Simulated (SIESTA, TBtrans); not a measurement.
**Transport through 9 atomic layers of InP(001), P-terminated, between Au(100) leads (relaxed at zero bias, lead layers held)**

Which level of theory is enough for the transmission of 9 atomic layers of InP(001), P-terminated, between Au(100) leads (relaxed at zero bias, lead layers held)? The current runs along the third cell vector; the first and last atoms are layers of the leads.

Method: PBE, numerical atomic orbitals (DZP), PseudoDojo norm-conserving files converted to PSML; other levels are named step by step, in the first sound run; inputs show where later runs differ, in SIESTA 5.4.2 and TBtrans 5.4.2.

## 1. The structure

The cell holds 35 atoms: 26 Au, 5 P and 4 In. Its edges and angles: a = 4.170 Å, b = 4.170 Å, c = 39.848 Å, α = 90.0°, β = 90.0°, γ = 90.0°. Regions: left electrode layer, 8 atoms (8 Au); scattering region, 19 atoms (10 Au, 5 P and 4 In); right electrode layer, 8 atoms (8 Au). The structure's axis is c.

## 2. Relaxation with the leads held

The cell was put together by a script, and a conductance hangs on how the channel binds, so the channel relaxes first, in a cell of fixed length. The input lists the atoms that are held; the electrode layers are among them, since they must match the electrode run.

RELAX.fdf

```
SystemLabel RELAX
NumberOfAtoms 35
NumberOfSpecies 3
%block ChemicalSpeciesLabel
  1 79 Au
  2 15 P
  3 49 In
%endblock ChemicalSpeciesLabel
LatticeConstant 1.0 Ang
%block LatticeVectors
  4.170000 0.000000 0.000000
  0.000000 4.170000 0.000000
  0.000000 0.000000 39.847819
%endblock LatticeVectors
AtomicCoordinatesFormat Ang
%block AtomicCoordinatesAndAtomicSpecies
  0.000000 0.000000 1.042500 1
  2.085000 2.085000 1.042500 1
  2.085000 0.000000 3.127500 1
  0.000000 2.085000 3.127500 1
  0.000000 0.000000 5.212500 1
  2.085000 2.085000 5.212500 1
  2.085000 0.000000 7.297500 1
  0.000000 2.085000 7.297500 1
  0.000000 0.000000 9.382500 1
  2.085000 2.085000 9.382500 1
  2.085000 0.000000 11.467500 1
  0.000000 2.085000 11.467500 1
  0.000000 0.000000 12.864953 2
  2.085000 0.000000 14.369067 3
  2.085000 2.085000 15.873181 2
  0.000000 2.085000 17.377295 3
  0.000000 0.000000 18.881410 2
  2.085000 0.000000 20.385524 3
  2.085000 2.085000 21.889638 2
  0.000000 2.085000 23.393752 3
  0.000000 0.000000 24.897866 2
  2.085000 0.000000 26.295319 1
  0.000000 2.085000 26.295319 1
  0.000000 0.000000 28.380319 1
  2.085000 2.085000 28.380319 1
  2.085000 0.000000 30.465319 1
  0.000000 2.085000 30.465319 1
  0.000000 0.000000 32.550319 1
  2.085000 2.085000 32.550319 1
  2.085000 0.000000 34.635319 1
  0.000000 2.085000 34.635319 1
  0.000000 0.000000 36.720319 1
  2.085000 2.085000 36.720319 1
  2.085000 0.000000 38.805319 1
  0.000000 2.085000 38.805319 1
%endblock AtomicCoordinatesAndAtomicSpecies
XC.Functional GGA
XC.Authors PBE
PAO.BasisSize DZP
PAO.EnergyShift 0.01 Ry
PAO.SplitNorm 0.15
Mesh.Cutoff 200 Ry
ElectronicTemperature 1200 K
Spin non-polarized
MaxSCFIterations 100
SCF.MustConverge false
SCF.DM.Tolerance 0.001
SCF.H.Tolerance 0.01 eV
SCF.Mixer.Method Pulay
SCF.Mixer.Weight 0.1
SCF.Mixer.History 8
WriteMullikenPop 1
%block kgrid.MonkhorstPack
  3 0 0 0.0
  0 3 0 0.0
  0 0 1 0.0
%endblock kgrid.MonkhorstPack
MD.TypeOfRun Broyden
MD.Steps 14
MD.MaxForceTol 0.1 eV/Ang
MD.MaxDispl 0.15 Ang
Geometry.Must.Converge false
WriteForces true
WriteMDXmol true
%block Geometry.Constraints
  atom [1 -- 8]
  atom [28 -- 35]
%endblock Geometry.Constraints
```

On the command line:

```
$ OMP_NUM_THREADS=1 mpirun -n 8 siesta RELAX.fdf > relax.out
```

The program printed:

```text
[set-up: chosen lines alone; mixer, timer, moment and ruler lines and repeats of a warning are left out throughout]
                           *  WELCOME TO SIESTA  *
reinit: Reading from file RELAX.fdf
reinit: System Label: RELAX
Semicore shell(s) with  8 electrons included in the valence for Au
Semicore shell(s) with 10 electrons included in the valence for In
%block PAO.Basis                 # Define Basis set
# WARNING: This information might be incomplete!
Au                    5                    # Species label, number of l-shells
 n=5   0   1                         # n, l, Nzeta
   2.437
   1.000
 n=6   0   2                         # n, l, Nzeta
   6.130      4.444
   1.000      1.000
 n=5   1   1                         # n, l, Nzeta
   2.867
   1.000
 n=6   1   1                         # n, l, Nzeta
   6.130
   1.000
 n=5   2   2                         # n, l, Nzeta
   4.668      3.122
   1.000      1.000
P                     2                    # Species label, number of l-shells
 n=3   0   2                         # n, l, Nzeta
   4.859      3.414
   1.000      1.000
 n=3   1   2 P   1                   # n, l, Nzeta, Polarization, NzetaPol
   6.081      4.321
   1.000      1.000
In                    4                    # Species label, number of l-shells
 n=5   0   2                         # n, l, Nzeta
   6.130      4.466
   1.000      1.000
 n=5   1   2                         # n, l, Nzeta
   8.345      6.217
   1.000      1.000
 n=4   2   1                         # n, l, Nzeta
   3.597
   1.000
 n=5   2   1                         # n, l, Nzeta
   8.345
   1.000
%endblock PAO.Basis
siesta: System type = bulk
initatomlists: Number of atoms, orbitals, and projectors:     35   631   812
redata: Spin configuration                          = none
redata: Mesh Cutoff                                 =   200.0000 Ry
redata: Max. number of SCF Iter                     =      100
Total number of electrons:   571.000000
siesta: k-grid: Number of k-points = 5
  [ 1 -- 8 ]
  [ 28 -- 35 ]
                        Begin Broyden opt. move =      0
Attempting to read DM from file... Failed...
InitMesh: MESH = 36 x 36 x 360 = 466560
InitMesh: Mesh cutoff (required, used) =   200.000   205.985 Ry
[...]
iscf     Eharris(eV)        E_KS(eV)     FreeEng(eV)     dDmax    Ef(eV) dHmax(eV)
   scf:    1  -104692.159931  -110219.094573  -110220.161047  1.717425 -0.149841361.654117
   scf:    2   837153.212707   187503.055113   187502.695437 28.184919 -0.550078**********
   scf:    3   -96514.486800  -109914.951105  -109915.810891 28.519018 -0.536503239.549942
   scf:    4  -112703.306617  -112867.308328  -112867.871706  6.161986 -1.271327 46.287263
   scf:    5  -112979.047688  -112946.064783  -112946.674754  0.501490 -1.391801 23.017943
   scf:    6  -112971.815830  -112967.928878  -112968.455406  0.423938 -1.583001 17.090917
   scf:    7  -112964.870912  -112971.582268  -112972.105881  0.079931 -1.598301 12.378773
   scf:    8  -112990.832500  -112983.720879  -112984.229216  0.211114 -1.753582  6.626182
   scf:    9  -112983.059947  -112985.115550  -112985.609499  0.199854 -1.963471 10.817037
   scf:   10  -112986.388460  -112985.822466  -112986.315605  0.025345 -1.972103  9.082275
   scf:   11  -112968.074124  -112982.527450  -112983.040654  0.098927 -2.188222 16.429856
   scf:   12  -112987.700250  -112987.358788  -112987.848795  0.072584 -2.083801  0.372773
[... 79 or more further cycles, with the geometry moves between them ...]
   scf:   13  -112987.841742  -112987.841748  -112988.315137  0.000165 -2.138706  0.003703
SCF Convergence by DM+H criterion
max |DM_out - DM_in|         :     0.0001650432
max |H_out - H_in|      (eV) :     0.0037032956
SCF cycle converged after 13 iterations
[...]
siesta: E_KS(eV) =          -112987.8417
[...]
Max    0.118401    constrained
[...]
Begin Broyden opt. move =      6
[...]
InitMesh: MESH = 36 x 36 x 360 = 466560
InitMesh: Mesh cutoff (required, used) =   200.000   205.985 Ry
[...]
iscf     Eharris(eV)        E_KS(eV)     FreeEng(eV)     dDmax    Ef(eV) dHmax(eV)
   scf:    1  -112976.078013  -112983.986429  -112984.471480  0.096716 -2.114551 13.859819
   scf:    2   108888.578685   -39179.641891   -39180.275365 21.375642 -0.129745**********
   scf:    3  -113171.886234  -112941.906769  -112942.339512 21.183424 -2.146599 47.881192
   scf:    4  -112985.211607  -112986.054253  -112986.520343  0.197874 -2.112077  7.706675
   scf:    5  -112987.789044  -112987.741804  -112988.211923  0.063657 -2.127400  2.417148
   scf:    6  -112987.815683  -112987.805681  -112988.276616  0.012612 -2.131402  1.432997
   scf:    7  -112987.848366  -112987.830689  -112988.301718  0.004506 -2.132870  0.956779
   scf:    8  -112987.859322  -112987.847581  -112988.318162  0.004430 -2.135407  0.517940
   scf:    9  -112987.856756  -112987.853873  -112988.324111  0.004601 -2.137951  0.157656
   scf:   10  -112987.854179  -112987.854406  -112988.324609  0.002047 -2.138934  0.046593
   scf:   11  -112987.854281  -112987.854364  -112988.324662  0.000451 -2.138630  0.007131
SCF Convergence by DM+H criterion
max |DM_out - DM_in|         :     0.0004511644
max |H_out - H_in|      (eV) :     0.0071306892
SCF cycle converged after 11 iterations
[...]
siesta: E_KS(eV) =          -112987.8544
[...]
Max    0.077145    constrained
[...]
outcoor: Relaxed atomic coordinates (Ang):
[...]
siesta: Final energy (eV):
siesta:  Band Struct. =  -17609.809911
siesta:       Kinetic =   34934.030003
siesta:       Hartree =  221261.521285
siesta:         Edftu =       0.000000
siesta:       Eso     =       0.000000
siesta:    Ext. field =       0.000000
siesta:         Exch. =  -19644.670307
siesta:         Corr. =   -1233.936157
siesta:     Bulk bias =       0.000000
siesta:   Exch.-corr. =  -20878.606464
siesta:  Ion-electron = -480286.253674
siesta:       Ion-ion =  131981.454486
siesta:       Ekinion =       0.000000
siesta: D3 dispersion =       0.000000
siesta:         Total = -112987.854364
siesta:         Fermi =      -2.138630
[...]
WARNING: BASIS_ENTHALPY and BASIS_HARRIS_ENTHALPY files are deprecated. They will be removed in future releases.
[...]
Job completed
Job completed
```

It took 3.3 min on 8 MPI ranks of Arm Neoverse V1, shared host; peak memory 1.7 GiB.

Step by step:

```tsv
step	energy less that of the first step (eV)
1	0.0000
2	-0.1041
3	-0.3235
4	-0.4297
5	-0.4690
6	-0.4764
```

The atoms that moved most (Å):

```tsv
atom	dx	dy	dz	length
Au23	0.000	0.000	0.249	0.249
Au11	0.000	0.000	-0.243	0.243
Au25	0.000	0.000	0.105	0.105
Au12	0.000	0.000	0.103	0.103
Au22	0.000	0.000	-0.102	0.102
Au24	0.000	0.000	0.097	0.097
In14	0.000	0.000	0.094	0.094
In20	0.000	0.000	-0.093	0.093
```

Final coordinates:

```xyz
35
Lattice="4.1700 0.0000 0.0000 0.0000 4.1700 0.0000 0.0000 0.0000 39.8478" Properties=species:S:1:pos:R:3 pbc="T T T"
Au    0.0000    0.0000    1.0425
Au    2.0850    2.0850    1.0425
Au    2.0850    0.0000    3.1275
Au    0.0000    2.0850    3.1275
Au    0.0000    0.0000    5.2125
Au    2.0850    2.0850    5.2125
Au    2.0850    0.0000    7.2975
Au    0.0000    2.0850    7.2975
Au    0.0000    0.0000    9.3023
Au    2.0850    2.0850    9.2955
Au    2.0850    0.0000   11.2243
Au    0.0000    2.0850   11.5708
P     0.0000    0.0000   12.9304
In    2.0850    0.0000   14.4633
P     2.0850    2.0850   15.9242
In    0.0000    2.0850   17.4067
P     0.0000    0.0000   18.8814
In    2.0850    0.0000   20.3561
P     2.0850    2.0850   21.8389
In    0.0000    2.0850   23.3003
P     0.0000    0.0000   24.8344
Au    2.0850    0.0000   26.1929
Au    0.0000    2.0850   26.5447
Au    0.0000    0.0000   28.4770
Au    2.0850    2.0850   28.4853
Au    2.0850    0.0000   30.5127
Au    0.0000    2.0850   30.5167
Au    0.0000    0.0000   32.5503
Au    2.0850    2.0850   32.5503
Au    2.0850    0.0000   34.6353
Au    0.0000    2.0850   34.6353
Au    0.0000    0.0000   36.7203
Au    2.0850    2.0850   36.7203
Au    2.0850    0.0000   38.8053
Au    0.0000    2.0850   38.8053
```

Numbers from this step:

* free energy: -112988.3247 eV
* Fermi energy: -2.139 eV
* orbitals: 631
* largest force component on a free atom: 0.07715 eV/Å
* geometry steps: 7

The path lists 6 of the run's 7 geometries; the energy of the last one is missing from the table. From the first geometry to the last the energy changes by -0.489 eV.

## 3. One principal layer of the lead

This step: PBE, numerical atomic orbitals (DZP), PseudoDojo norm-conserving files converted to PSML; periodic bulk run (SIESTA 5.4.2).

System of this step: principal layer of the lead. The cell holds 8 atoms: 8 Au. Its edges and angles: a = 4.170 Å, b = 4.170 Å, c = 8.340 Å, α = 90.0°, β = 90.0°, γ = 90.0°. The structure's axis is c.

First the electrode alone: a periodic run of one principal layer, saved for the self-energies. Its Fermi level is the reference for all that follows.

ELEC.fdf

```
SystemLabel ELEC
NumberOfAtoms 8
NumberOfSpecies 3
%block ChemicalSpeciesLabel
  1 79 Au
  2 15 P
  3 49 In
%endblock ChemicalSpeciesLabel
LatticeConstant 1.0 Ang
%block LatticeVectors
  4.170000 0.000000 0.000000
  0.000000 4.170000 0.000000
  0.000000 0.000000 8.340000
%endblock LatticeVectors
AtomicCoordinatesFormat Ang
%block AtomicCoordinatesAndAtomicSpecies
  0.000000 0.000000 1.042500 1
  2.085000 2.085000 1.042500 1
  2.085000 0.000000 3.127500 1
  0.000000 2.085000 3.127500 1
  0.000000 0.000000 5.212500 1
  2.085000 2.085000 5.212500 1
  2.085000 0.000000 7.297500 1
  0.000000 2.085000 7.297500 1
%endblock AtomicCoordinatesAndAtomicSpecies
XC.Functional GGA
XC.Authors PBE
PAO.BasisSize DZP
PAO.EnergyShift 0.01 Ry
PAO.SplitNorm 0.15
Mesh.Cutoff 300 Ry
ElectronicTemperature 300 K
Spin non-polarized
MaxSCFIterations 200
SCF.MustConverge true
SCF.DM.Tolerance 0.0001
SCF.H.Tolerance 0.001 eV
SCF.Mixer.Method Pulay
SCF.Mixer.Weight 0.05
SCF.Mixer.History 10
WriteMullikenPop 1
%block kgrid.MonkhorstPack
  6 0 0 0.0
  0 6 0 0.0
  0 0 12 0.0
%endblock kgrid.MonkhorstPack
Diag.ParallelOverK true
TS.HS.Save true
TS.DE.Save true
```

On the command line:

```
$ OMP_NUM_THREADS=1 mpirun -n 8 siesta ELEC.fdf > periodic.lead.out
```

The program printed:

```text
[set-up: chosen lines alone; mixer, timer, moment and ruler lines and repeats of a warning are left out throughout]
                           *  WELCOME TO SIESTA  *
reinit: Reading from file ELEC.fdf
reinit: System Label: ELEC
Semicore shell(s) with  8 electrons included in the valence for Au
Semicore shell(s) with 10 electrons included in the valence for In
%block PAO.Basis                 # Define Basis set
# WARNING: This information might be incomplete!
Au                    5                    # Species label, number of l-shells
 n=5   0   1                         # n, l, Nzeta
   2.437
   1.000
 n=6   0   2                         # n, l, Nzeta
   6.130      4.444
   1.000      1.000
 n=5   1   1                         # n, l, Nzeta
   2.867
   1.000
 n=6   1   1                         # n, l, Nzeta
   6.130
   1.000
 n=5   2   2                         # n, l, Nzeta
   4.668      3.122
   1.000      1.000
P                     2                    # Species label, number of l-shells
 n=3   0   2                         # n, l, Nzeta
   4.859      3.414
   1.000      1.000
 n=3   1   2 P   1                   # n, l, Nzeta, Polarization, NzetaPol
   6.081      4.321
   1.000      1.000
In                    4                    # Species label, number of l-shells
 n=5   0   2                         # n, l, Nzeta
   6.130      4.466
   1.000      1.000
 n=5   1   2                         # n, l, Nzeta
   8.345      6.217
   1.000      1.000
 n=4   2   1                         # n, l, Nzeta
   3.597
   1.000
 n=5   2   1                         # n, l, Nzeta
   8.345
   1.000
%endblock PAO.Basis
siesta: System type = bulk
initatomlists: Number of atoms, orbitals, and projectors:      8   152   200
redata: Spin configuration                          = none
redata: Mesh Cutoff                                 =   300.0000 Ry
redata: Max. number of SCF Iter                     =      200
Total number of electrons:   152.000000
siesta: k-grid: Number of k-points = 240
Attempting to read DM from file... Failed...
InitMesh: MESH = 48 x 48 x 90 = 207360
InitMesh: Mesh cutoff (required, used) =   300.000   321.851 Ry
[...]
iscf     Eharris(eV)        E_KS(eV)     FreeEng(eV)     dDmax    Ef(eV) dHmax(eV)
   scf:    1   -32185.910798   -32225.055074   -32225.065596  1.796731  0.693016 11.990292
   scf:    2   -32236.641173   -32230.953244   -32230.963551  0.103014  0.419524 10.613905
   scf:    3   -32260.927681   -32251.847213   -32251.854933  0.662901 -1.443272  0.136670
   scf:    4   -32251.781225   -32251.820534   -32251.828362  0.018868 -1.514937  0.263518
   scf:    5   -32251.868657   -32251.850413   -32251.858054  0.016492 -1.559256  0.049754
   scf:    6   -32251.846700   -32251.849534   -32251.857133  0.007368 -1.545263  0.079564
   scf:    7   -32251.851424   -32251.850924   -32251.858540  0.005021 -1.556453  0.006072
mix: Pulay -- inversion failed, > SVD [rank/size] 4 / 6
   scf:    8   -32251.850933   -32251.850933   -32251.858547  0.000454 -1.555685  0.001430
   scf:    9   -32251.850932   -32251.850932   -32251.858547  0.000003 -1.555665  0.001424
   scf:   10   -32251.850932   -32251.850932   -32251.858547  0.000007 -1.555657  0.001343
   scf:   11   -32251.850932   -32251.850932   -32251.858547  0.000006 -1.555649  0.001265
   scf:   12   -32251.850932   -32251.850932   -32251.858548  0.000097 -1.555519  0.000104
SCF Convergence by DM+H criterion
max |DM_out - DM_in|         :     0.0000974670
max |H_out - H_in|      (eV) :     0.0001039715
SCF cycle converged after 12 iterations
[...]
siesta: E_KS(eV) =           -32251.8509
[...]
Max    0.027535    constrained
[...]
siesta: Final energy (eV):
siesta:  Band Struct. =   -5007.516818
siesta:       Kinetic =    9241.665178
siesta:       Hartree =    5919.500859
siesta:         Edftu =       0.000000
siesta:       Eso     =       0.000000
siesta:    Ext. field =       0.000000
siesta:         Exch. =   -5336.336898
siesta:         Corr. =    -329.981047
siesta:     Bulk bias =       0.000000
siesta:   Exch.-corr. =   -5666.317945
siesta:  Ion-electron =  -22022.385210
siesta:       Ion-ion =  -19724.313815
siesta:       Ekinion =       0.000000
siesta: D3 dispersion =       0.000000
siesta:         Total =  -32251.850932
siesta:         Fermi =      -1.555519
[...]
WARNING: BASIS_ENTHALPY and BASIS_HARRIS_ENTHALPY files are deprecated. They will be removed in future releases.
[...]
Mulliken Atomic Populations:
Atom #   charge [q] valence [e]  Species
     1     0.000000   19.000000  Au
     2     0.000000   19.000000  Au
     3    -0.000000   19.000000  Au
     4     0.000000   19.000000  Au
     5    -0.000000   19.000000  Au
     6     0.000000   19.000000  Au
     7    -0.000000   19.000000  Au
     8    -0.000000   19.000000  Au
--------------------
 Total    -0.000000
[...]
Job completed
Job completed
```

Run time: 12 s. Hardware: 8 MPI ranks; peak memory 1.5 GiB.

Numbers from this step:

| Quantity | Value |
| --- | --- |
| free energy | -32251.8585 eV |
| Fermi energy | -1.556 eV |
| orbitals | 152 |
| largest coupling past the next principal layer | 0 eV |

SIESTA lists orbital radii in bohr. The longest on the lead's atoms, 6.13 bohr, is 3.24 Å, so two such orbitals overlap up to 6.49 Å; the nearest atoms of layers two apart are 10.63 Å apart. The projectors of the pseudopotentials let the Hamiltonian reach a little farther than the overlap.

A principal layer may touch only the next one. The stored Hamiltonian has no element past the next layer.

(Continued in part 2 of 3.)

[Logs are printed without paths, hosts, clocks, repeated set-up lines and the standing remarks that a program may print on its own settings, such as how far it seeks lower states.]

[Hosts, paths, dates, database ids (printed as entryN), source tags and the programs' standing remarks are cut or masked in the printed files.]

[The hand estimate by Mott's formula is printed only where it lies within 25 % of the full integral.]
